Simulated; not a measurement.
# The 1T-HfS2 bilayer (AA) between two gates, part 2 of 3

Aim: charge, voltage and capacitance of the 1T-HfS2 bilayer (AA) in a field-effect set-up.

Plane-wave DFT, PBE-D3(BJ), built-in PAW.

So far. Step 2 (Relaxation): The lattice constant a goes from 3.640 to 3.612 Å.

### Step 3. Gated layer, added electrons 0, start network

The slab is cut off from its images along the normal. A charged sheet stands for each gate, the layer takes the opposite charge, and a barrier ahead of the sheet keeps electrons from leaking to it. The uncharged case sets the zero; a dense mesh is needed because few carriers fill a small part of the zone.

The cell differs from the one that the last finished run ended in (c 49.824 → 48.109 Å).

File input.yaml:

```yaml
crystal:
  lattice:
    - [3.6117832985, 0.0, 0.0]
    - [-1.8058916493, 3.1278960895, 0.0]
    - [0.0, 0.0, 48.1093518834]
  atoms:
    - { symbol: S, position: [0.6666666667, 0.3333333333, 0.4094837953] }
    - { symbol: Hf, position: [0.0, 0.0, 0.4397902809] }
    - { symbol: S, position: [0.3333333333, 0.6666666667, 0.4700326074] }
    - { symbol: S, position: [0.6666666667, 0.3333333333, 0.5299673926] }
    - { symbol: Hf, position: [0.0, 0.0, 0.5602097191] }
    - { symbol: S, position: [0.3333333333, 0.6666666667, 0.5905162047] }
  periodic: [true, true, false]
  symmetry: { detect: true }
kpoints:
  mp_grid: { grid: [48, 48, 1] }
  band_path:
    path: [[0, 0, 0], [0.5, 0, 0], [0.33333333, 0.33333333, 0], [0, 0, 0]]
    npoints: 16
hamiltonian:
  xc: pbe
  dispersion: d3bj
scf:
  occupations: { method: fermi_dirac, width: 0.02585 }
  convergence: { dr2_threshold: 1.0e-10 }
output:
  forces: true
  eigenvalues: true
  dos: { projected: true, e_range: [-3, 3], de: 0.01 }
  write_potential: true
  write_density: true
  volumetric_format: npy
  elf: true
external_charges:
  - { charge: 0, barrier: 10, axis: 3, height: 31.909, sigma: 0.25 }
  - { charge: 0, barrier: 10, axis: 3, height: 16.2, sigma: 0.25 }
```

Command:

```sh
> dft run input.yaml --threads 8 --pin off --max-ram 16384MiB --backend cpu --events-out ev --progress --plain --runs-dir out
```

Numbers of over 12 decimals in the logs are rounded to 6 here.

What it wrote:

```text
[...]
Crystal: 6 atoms, lattice volume = 543.505 Å³
Basis set: ecut = 420 eV, 10481 PW (Γ), exchange–correlation on 50×50×648 points (8 copies of the dense FFT grid, shifted against one another)
Bands: 46, of which v1, the nominal top of the filled ones, is band 38 counted from 1 (37 counted from 0)
Symmetry: 6 space group operations
k-points: 217 of 2304 (time reversal used)
[...]
SCF iter   1: F=—  HF=-35062.029780 eV  |F-HF|=—  |Δ(HF+E_count)|=         —  Δρ=7.96e-4  dr2=9.20e-3  ethr=1.77e-3  ⟨swp⟩=15.1  Hψ=70718  notcnv=0  defer=57
[...]
SCF iter  13: F=-35062.031599 eV  HF=-35062.031599 eV  |F-HF|=1.16e-10  |Δ(HF+E_count)|=  4.22e-10  Δρ=7.55e-8  dr2=5.56e-11  ethr=1.00e-12  ⟨swp⟩=21.2  Hψ=94851  notcnv=0
SCF 1 converged in 13 iterations: F = -35062.031599 eV  dr2 = 5.56e-11
[...]
NSCF: frozen V_eff on 49 k-points
WARN: The output density's exchange-correlation potential varies sharply where the density is thin. Do not read a vacuum level from v_tot or v_xc, or from such a field of the output density. On a cell that repeats whose density bears no net charge and no dipole along the vacuum's axis use v_es (v_loc + v_h of the components); under efield.dipole_correction with no amplitude use v_es + v_field, which holds any externa [...]
SCF converged after 13 iterations
Free energy (F): -35062.031599 eV
[...]
Internal energy: -35062.031599 eV  (E = F + TS)
E sigma→0 (E₀):  -35062.031599 eV
Fermi energy:    -5.751310 eV
[...]
--- Forces (eV/Å), atoms and charges each counted from 1 ---
  atom   1  S     -0.00000000     0.00000000     0.00430972
  atom   2  Hf     0.00000000    -0.00000000     0.00190291
  atom   3  S      0.00000000    -0.00000000     0.00042666
  atom   4  S     -0.00000000     0.00000000    -0.00042642
  atom   5  Hf    -0.00000000     0.00000000    -0.00190298
  atom   6  S      0.00000000    -0.00000000    -0.00431308
  external charge   1     0.00000000     0.00000000     0.00383153
  external charge   2     0.00000000     0.00000000    -0.00382732
  max |Σ_I F_I| component, the external charges' with the atoms': 1.02e-6 eV/Å
--- Band table (eV; the first three rows and the last of 217) ---
  k-point 0: bands = [... 34 lower, -6.3839, -6.3839, -6.2994, -6.2994, -4.2827, -4.2827, -4.2558, -4.2558, ... 4 higher]
  k-point 1: bands = [... 34 lower, -6.4191, -6.3992, -6.3368, -6.3133, -4.2771, -4.2651, -4.2491, -4.2375, ... 4 higher]
  k-point 2: bands = [... 34 lower, -6.5128, -6.4431, -6.4426, -6.3536, -4.2652, -4.2348, -4.2137, -4.1849, ... 4 higher]
  k-point 216: bands = [... 34 lower, -8.3355, -8.1443, -8.1443, -8.0125, -3.5518, -3.4443, -2.8299, -2.8299, ... 4 higher]
```

Elapsed: 2.3 min, on 8 threads of Intel Xeon at 2.70GHz, shared host; peak memory 3.8 GiB.

Reading the cycles: dr2 is the Hartree energy of the density residual (eV), the measure of convergence; HF is the Harris–Foulkes estimate of the energy, which meets the free energy F at convergence.

This step gave:

```yaml
gap_on_the_k_mesh: 1.127 eV
gap_along_the_path: 1.127 eV
smallest_direct_gap_along_the_path: 2.008 eV
gap_the_smaller_of_path_and_mesh: 1.127 eV
potential_beyond_the_upper_barrier_and_gate_less_the_barrier_from_the_fermi_level: 5.751 eV
```

Running mean over a fixed 2.5 Å (it still follows the layers) of the planar mean; beyond a gate it holds the 10 eV model barrier. Table of electron's electrostatic potential energy less the Fermi level by z:

z (Å), electron's electrostatic potential energy less the Fermi level (eV) and a bar from the least value:
```
        4       15.8 ##############################
        5       15.8 ##############################
        6       15.8 ##############################
        7       15.8 ##############################
        8       15.8 ##############################
        9       15.8 ##############################
       10       15.8 ##############################
       11       15.8 ##############################
       12       15.8 ##############################
       13       15.8 ##############################
       14       15.8 ##############################
       15       15.2 #############################
       16       11.5 #########################
       17        7.5 ####################
       18        4.5 ################
       19        0.1 ##########
       20       -5.4 ###
       21       -8.0 
       22       -7.0 #
       23       -1.6 ########
       24        1.3 ############
       25       -1.1 #########
       26       -6.5 ##
       27       -8.0 
       28       -6.0 ###
       29       -0.4 ##########
       30        4.2 ###############
       31        7.1 ###################
       32       11.1 ########################
       33       14.9 #############################
       34       15.8 ##############################
       35       15.8 ##############################
       36       15.8 ##############################
       37       15.8 ##############################
       38       15.8 ##############################
       39       15.8 ##############################
       40       15.8 ##############################
       41       15.8 ##############################
       42       15.8 ##############################
       43       15.8 ##############################
       44       15.8 ##############################
```

The density of states has structure finer than the step of the table below, so its rows give means over 0.2 eV, whole bins alone (the curve runs from -3 to 2.57 eV). Peaks (eV: height): -2.97: 20.9, -2.94: 21.1, -2.70: 14.5, -2.47: 7.35, -2.10: 7.97, -1.73: 8.64, -1.61: 9.78.

Table of density of states by energy, zero at the Fermi level of the run, which the smearing sets inside the gap; means over each step:

energy (eV), density of states (states/eV a cell) and a bar:
```
     -2.8        9.5 ##############################
     -2.6        5.7 ##################
     -2.4        4.0 #############
     -2.2        4.6 ###############
     -2.0        5.4 #################
     -1.8        6.1 ###################
     -1.6        6.7 #####################
     -1.4        4.4 ##############
     -1.2        3.6 ############
     -1.0        2.1 #######
     -0.8        2.4 #######
     -0.6        0.3 #
     -0.4        0.0 
     -0.2        0.0 
      0.0        0.0 
      0.2        0.0 
      0.4        0.0 
      0.6        0.8 ###
      0.8        2.2 #######
      1.0        2.4 #######
      1.2        2.7 ########
      1.4        3.4 ###########
      1.6        4.4 ##############
      1.8        3.3 ##########
      2.0        3.0 #########
      2.2        2.8 #########
      2.4        2.6 ########
```

Projected DOS per atom over height of the atomic layer and energy from the Fermi level. Layers: S Hf S S Hf S from below.

Ten even steps from '_' (0.00 states/eV) to '@' (1.96 states/eV), each cell a mean:
```
__==____==__
__++____++__
__++____++__
__##____##__
__##____##__
__==____==__
__==____==__
__::____::__
____________
____________
____________
____________
____________
--__::::__--
::__::::__::
++__++++__++
##..####..##
**..****..**
**..++++..**
--..====..--
##--****--##
@@##@@@@##@@
```
Columns: height of the atomic layer (Å) from 19.7 to 28.4 (not evenly spaced); rows upwards: energy from the Fermi level (eV) from -2.98 to 2.57.

The electronic bands at the labelled points (eV, zero at the Fermi level of the run, which the smearing sets inside the gap):

| point | band 35 | band 36 | band 37 | band 38 | band 39 | band 40 | band 41 | band 42 |
| --- | --- | --- | --- | --- | --- | --- | --- | --- |
| Γ | -0.63 | -0.63 | -0.55 | -0.55 | 1.47 | 1.47 | 1.50 | 1.50 |
| halfway | -1.55 | -1.43 | -1.33 | -0.97 | 1.04 | 1.07 | 2.75 | 2.79 |
| M | -2.19 | -1.72 | -1.61 | -1.56 | 0.58 | 0.66 | 3.60 | 3.61 |
| halfway | -2.65 | -2.41 | -2.10 | -1.83 | 1.41 | 1.56 | 3.34 | 3.36 |
| K | -2.58 | -2.39 | -2.39 | -2.26 | 2.20 | 2.31 | 2.92 | 2.92 |
| halfway | -2.19 | -2.16 | -1.27 | -1.13 | 1.74 | 1.85 | 1.99 | 2.18 |
| Γ | -0.63 | -0.63 | -0.55 | -0.55 | 1.47 | 1.47 | 1.50 | 1.50 |

Valence density in the ca plane at fractional y = 0.000, with atoms of Hf within 0.2 Å of it. It is the smooth field of the valence electrons, not physical close to the nuclei.

Values in e/Å³, 5 rows by 16 columns, each cell a mean:
```
 0  0  0  0  0  0  0  0  8  5  0  0  0  0 11  3
 0  0  0  0  0  0  0  0  0  0  0  0  0  0  0  0
 0  0  0  0  0  0  0  0  0  0  0  0  0  0  0  0
 0  0  0  0  0  0  0  0  1  1  0  0  0  0  1  0
 0  0  0  0  0  0  0  0 13  8  0  0  0  0 16  4
```
Columns run along c (16.0 Å, from fractional 0.26 to 0.59 of the cell), rows up along a (3.6 Å). Atoms in or near the plane, at fractional coordinates: Hf at (0.44, 0.00), Hf at (0.56, 0.00).

Electrostatic potential energy in the ca plane at fractional y = 0.000, with atoms of Hf within 0.2 Å of it. With pseudopotentials it is smooth inside the atoms' cores, unlike the true potential.

Values in eV, 5 rows by 16 columns, each cell a mean:
```
 10  10  10   9   1   0  -1  -8 -38 -33  -5  -1  -1 -12 -42 -26
 10  10  10   9   1   0  -1  -5 -12 -11  -5  -1  -2  -6 -14  -9
 10  10  10   9   1   0  -2  -7  -5  -6  -6  -2  -3  -7  -5  -6
 10  10  10   9   1   0  -1  -5 -19 -16  -4  -1  -2  -7 -21 -12
 10  10  10   9   1   0  -1  -9 -41 -36  -5  -1  -1 -14 -44 -30
```
Columns run along c (16.0 Å, from fractional 0.26 to 0.59 of the cell; values clipped at the 3rd and 97th percentile), rows up along a (3.6 Å). Atoms in or near the plane, at fractional coordinates: Hf at (0.44, 0.00), Hf at (0.56, 0.00).

ELF in the ca plane at fractional y = 0.000, with atoms of Hf within 0.2 Å of it. It is the smooth field of the valence electrons, not physical close to the nuclei.

Values, 5 rows by 16 columns, each cell a mean:
```
0.00 0.00 0.00 0.00 0.00 0.01 0.08 0.16 0.65 0.52 0.15 0.03 0.09 0.19 0.73 0.39
0.00 0.00 0.00 0.00 0.00 0.07 0.44 0.64 0.25 0.32 0.65 0.18 0.41 0.58 0.21 0.40
0.00 0.00 0.00 0.00 0.00 0.13 0.61 0.77 0.38 0.50 0.77 0.25 0.53 0.75 0.30 0.61
0.00 0.00 0.00 0.00 0.00 0.04 0.33 0.51 0.29 0.30 0.53 0.13 0.32 0.46 0.30 0.33
0.00 0.00 0.00 0.00 0.00 0.00 0.04 0.11 0.72 0.59 0.09 0.02 0.05 0.17 0.80 0.45
```
Columns run along c (16.0 Å, from fractional 0.26 to 0.59 of the cell), rows up along a (3.6 Å). Atoms in or near the plane, at fractional coordinates: Hf at (0.44, 0.00), Hf at (0.56, 0.00).

The gap, the smaller of path and mesh, is 1.127 eV.

### Step 4. Gated layer, added electrons 1×10¹³ per cm², start atoms

input.yaml, the sections that differ from step 3:

```yaml
total_charge: -0.011298
kpoints:
  mp_grid: { grid: [48, 48, 1] }
output:
  forces: true
  eigenvalues: true
  write_potential: true
  write_density: true
  volumetric_format: npy
external_charges:
  - { charge: 0, barrier: 10, axis: 3, height: 31.909, sigma: 0.25 }
  - { charge: 0.005649, axis: 3, height: 33.409, sigma: 0.5 }
  - { charge: 0, barrier: 10, axis: 3, height: 16.2, sigma: 0.25 }
  - { charge: 0.005649, axis: 3, height: 14.7, sigma: 0.5 }
# crystal, hamiltonian, scf: as in step 3
```

What it wrote:

```text
[...]
Crystal: 6 atoms, lattice volume = 543.505 Å³
Basis set: ecut = 420 eV, 10481 PW (Γ), exchange–correlation on 50×50×648 points (8 copies of the dense FFT grid, shifted against one another)
Bands: 46, of which v1, the nominal top of the filled ones, is band 38 counted from 1 (37 counted from 0)
Symmetry: 6 space group operations
k-points: 217 of 2304 (time reversal used)
[...]
SCF iter   1: F=—  HF=-35063.836144 eV  |F-HF|=—  |Δ(HF+E_count)|=         —  Δρ=2.64e-2  dr2=5.98e0  ethr=3.10e-3  ⟨swp⟩=15.0  Hψ=71519  notcnv=0  defer=2
[...]
SCF iter  14: F=-35062.088631 eV  HF=-35062.088631 eV  |F-HF|=3.06e-10  |Δ(HF+E_count)|=   1.43e-9  Δρ=7.73e-8  dr2=3.35e-11  ethr=1.00e-12  ⟨swp⟩=9.9  Hψ=71631  notcnv=0
SCF 1 converged in 14 iterations: F = -35062.088631 eV  dr2 = 3.35e-11
[...]
SCF converged after 14 iterations
Free energy (F): -35062.088631 eV
[...]
Internal energy: -35062.087732 eV  (E = F + TS)
E sigma→0 (E₀):  -35062.088182 eV
Entropy (-TS):   -0.000899 eV (-0.150 meV/atom)
Fermi energy:    -4.823329 eV
[...]
--- Forces (eV/Å), atoms and charges each counted from 1 ---
  atom   1  S     -0.00000000     0.00000000    -0.01170046
  atom   2  Hf     0.00000000    -0.00000000     0.02071532
  atom   3  S      0.00000000    -0.00000000    -0.00233605
  atom   4  S     -0.00000000     0.00000000     0.00233202
  atom   5  Hf    -0.00000000     0.00000000    -0.02071383
  atom   6  S      0.00000000    -0.00000000     0.01169770
  external charge   1     0.00000000     0.00000000     0.00405285
  external charge   2     0.00000000     0.00000000    -0.00025547
  external charge   3     0.00000000     0.00000000    -0.00404846
  external charge   4     0.00000000     0.00000000     0.00025547
  max |Σ_I F_I| component, the external charges' with the atoms': 9.12e-7 eV/Å
--- Band table (eV; the first three rows and the last of 217) ---
  k-point 0: bands = [... 34 lower, -6.0172, -6.0172, -5.9326, -5.9326, -3.9125, -3.9125, -3.8856, -3.8856, ... 4 higher]
  k-point 1: bands = [... 34 lower, -6.0524, -6.0325, -5.9700, -5.9465, -3.9069, -3.8949, -3.8789, -3.8673, ... 4 higher]
  k-point 2: bands = [... 34 lower, -6.1467, -6.0763, -6.0758, -5.9868, -3.8951, -3.8647, -3.8435, -3.8147, ... 4 higher]
  k-point 216: bands = [... 34 lower, -7.9703, -7.7796, -7.7796, -7.6463, -3.1821, -3.0746, -2.4616, -2.4616, ... 4 higher]
```

Wall time 2.4 min (8 threads); peak memory 3.8 GiB; 19 min of CPU time.

This step gave:

* energy at zero smearing: -35062.0882 eV
* potential beyond the upper barrier and gate, less the barrier, from the Fermi level: 4.823 eV

Against the uncharged case this takes +0.93 V.

### Step 5. Gated layer, added electrons 3×10¹³ per cm², start atoms

Changes to input.yaml since step 4:

```diff
@@ -14,3 +14,3 @@
   symmetry: { detect: true }
-total_charge: -0.011298
+total_charge: -0.033892
 kpoints:
@@ -31,4 +31,4 @@
   - { charge: 0, barrier: 10, axis: 3, height: 31.909, sigma: 0.25 }
-  - { charge: 0.005649, axis: 3, height: 33.409, sigma: 0.5 }
+  - { charge: 0.016946, axis: 3, height: 33.409, sigma: 0.5 }
   - { charge: 0, barrier: 10, axis: 3, height: 16.2, sigma: 0.25 }
-  - { charge: 0.005649, axis: 3, height: 14.7, sigma: 0.5 }
+  - { charge: 0.016946, axis: 3, height: 14.7, sigma: 0.5 }
```

What it wrote:

```text
[...]
Crystal: 6 atoms, lattice volume = 543.505 Å³
Basis set: ecut = 420 eV, 10481 PW (Γ), exchange–correlation on 50×50×648 points (8 copies of the dense FFT grid, shifted against one another)
Bands: 46, of which v1, the nominal top of the filled ones, is band 38 counted from 1 (37 counted from 0)
Symmetry: 6 space group operations
k-points: 217 of 2304 (time reversal used)
[...]
--- Band table (eV; the first three rows and the last of 217) ---
  k-point 0: bands = [... 34 lower, -5.2856, -5.2856, -5.2010, -5.2010, -3.1741, -3.1741, -3.1471, -3.1471, ... 4 higher]
  k-point 1: bands = [... 34 lower, -5.3210, -5.3009, -5.2384, -5.2149, -3.1685, -3.1565, -3.1405, -3.1289, ... 4 higher]
  k-point 2: bands = [... 34 lower, -5.4163, -5.3446, -5.3442, -5.2551, -3.1569, -3.1266, -3.1052, -3.0764, ... 4 higher]
  k-point 216: bands = [... 34 lower, -7.2419, -7.0513, -7.0513, -6.9158, -2.4447, -2.3371, -1.7271, -1.7271, ... 4 higher]
[key lines of the parts left out:]
SCF converged after 13 iterations
Free energy (F): -35062.189988 eV
Fermi energy:    -4.052090 eV
```

The job ended after 2.2 min (8 threads; peak memory 3.8 GiB; 17 min of CPU time).

Against the uncharged case this takes +1.70 V.

### Step 6. Gated layer, added electrons 6×10¹³ per cm², start atoms

Changes to input.yaml since step 5:

```diff
@@ -14,3 +14,3 @@
   symmetry: { detect: true }
-total_charge: -0.033892
+total_charge: -0.067784
 kpoints:
@@ -31,4 +31,4 @@
   - { charge: 0, barrier: 10, axis: 3, height: 31.909, sigma: 0.25 }
-  - { charge: 0.016946, axis: 3, height: 33.409, sigma: 0.5 }
+  - { charge: 0.033892, axis: 3, height: 33.409, sigma: 0.5 }
   - { charge: 0, barrier: 10, axis: 3, height: 16.2, sigma: 0.25 }
-  - { charge: 0.016946, axis: 3, height: 14.7, sigma: 0.5 }
+  - { charge: 0.033892, axis: 3, height: 14.7, sigma: 0.5 }
```

What it wrote:

```text
[...]
Crystal: 6 atoms, lattice volume = 543.505 Å³
Basis set: ecut = 420 eV, 10481 PW (Γ), exchange–correlation on 50×50×648 points (8 copies of the dense FFT grid, shifted against one another)
Bands: 46, of which v1, the nominal top of the filled ones, is band 38 counted from 1 (37 counted from 0)
Symmetry: 6 space group operations
k-points: 217 of 2304 (time reversal used)
[...]
--- Band table (eV; the first three rows and the last of 217) ---
  k-point 0: bands = [... 34 lower, -4.1935, -4.1935, -4.1088, -4.1088, -2.0715, -2.0715, -2.0445, -2.0445, ... 4 higher]
  k-point 1: bands = [... 34 lower, -4.2290, -4.2087, -4.1461, -4.1226, -2.0660, -2.0539, -2.0380, -2.0263, ... 4 higher]
  k-point 2: bands = [... 34 lower, -4.3256, -4.2522, -4.2518, -4.1626, -2.0547, -2.0245, -2.0029, -1.9741, ... 4 higher]
  k-point 216: bands = [... 34 lower, -6.1542, -5.9612, -5.9612, -5.8248, -1.3438, -1.2360, -0.6307, -0.6307, ... 4 higher]
[key lines of the parts left out:]
SCF converged after 12 iterations
Free energy (F): -35062.312052 eV
Fermi energy:    -2.924469 eV
```

The job ended after 2.2 min (8 threads; peak memory 3.8 GiB; 17 min of CPU time).

Against the uncharged case this takes +2.83 V.

### Step 7. Gated layer, added electrons 10×10¹³ per cm², start atoms

Changes to input.yaml since step 6:

```diff
@@ -14,3 +14,3 @@
   symmetry: { detect: true }
-total_charge: -0.067784
+total_charge: -0.112972
 kpoints:
@@ -31,4 +31,4 @@
   - { charge: 0, barrier: 10, axis: 3, height: 31.909, sigma: 0.25 }
-  - { charge: 0.033892, axis: 3, height: 33.409, sigma: 0.5 }
+  - { charge: 0.056486, axis: 3, height: 33.409, sigma: 0.5 }
   - { charge: 0, barrier: 10, axis: 3, height: 16.2, sigma: 0.25 }
-  - { charge: 0.033892, axis: 3, height: 14.7, sigma: 0.5 }
+  - { charge: 0.056486, axis: 3, height: 14.7, sigma: 0.5 }
```

What it wrote:

```text
[...]
Crystal: 6 atoms, lattice volume = 543.505 Å³
Basis set: ecut = 420 eV, 10481 PW (Γ), exchange–correlation on 50×50×648 points (8 copies of the dense FFT grid, shifted against one another)
Bands: 46, of which v1, the nominal top of the filled ones, is band 38 counted from 1 (37 counted from 0)
Symmetry: 6 space group operations
k-points: 217 of 2304 (time reversal used)
[...]
--- Band table (eV; the first three rows and the last of 217) ---
  k-point 0: bands = [... 34 lower, -2.7478, -2.7478, -2.6631, -2.6631, -0.6120, -0.6120, -0.5850, -0.5850, ... 4 higher]
  k-point 1: bands = [... 34 lower, -2.7836, -2.7629, -2.7003, -2.6768, -0.6067, -0.5946, -0.5788, -0.5670, ... 4 higher]
  k-point 2: bands = [... 34 lower, -2.8816, -2.8063, -2.8060, -2.7166, -0.5958, -0.5658, -0.5437, -0.5150, ... 4 higher]
  k-point 216: bands = [... 34 lower, -4.7143, -4.5141, -4.5141, -4.3805, 0.1133, 0.2213, 0.8203, 0.8203, ... 4 higher]
[key lines of the parts left out:]
SCF converged after 12 iterations
Free energy (F): -35062.419886 eV
Fermi energy:    -1.443424 eV
```

The job ended after 2.3 min (8 threads; peak memory 3.8 GiB).

Against the uncharged case this takes +4.31 V.

(Part 2 of 3 ends here.)

[Logs are printed without paths, hosts, clocks, repeated set-up lines and the standing remarks that a program may print on its own settings, such as how far it seeks lower states.]

[Hosts, paths, dates, database ids (printed as entryN), source tags and the programs' standing remarks are cut or masked in the printed files.]

[Maps of the electrostatic potential energy from the program leave out the sawtooth potential of an applied field or a dipole correction, so their vacuum need not be flat; planar profiles and work functions include it.]
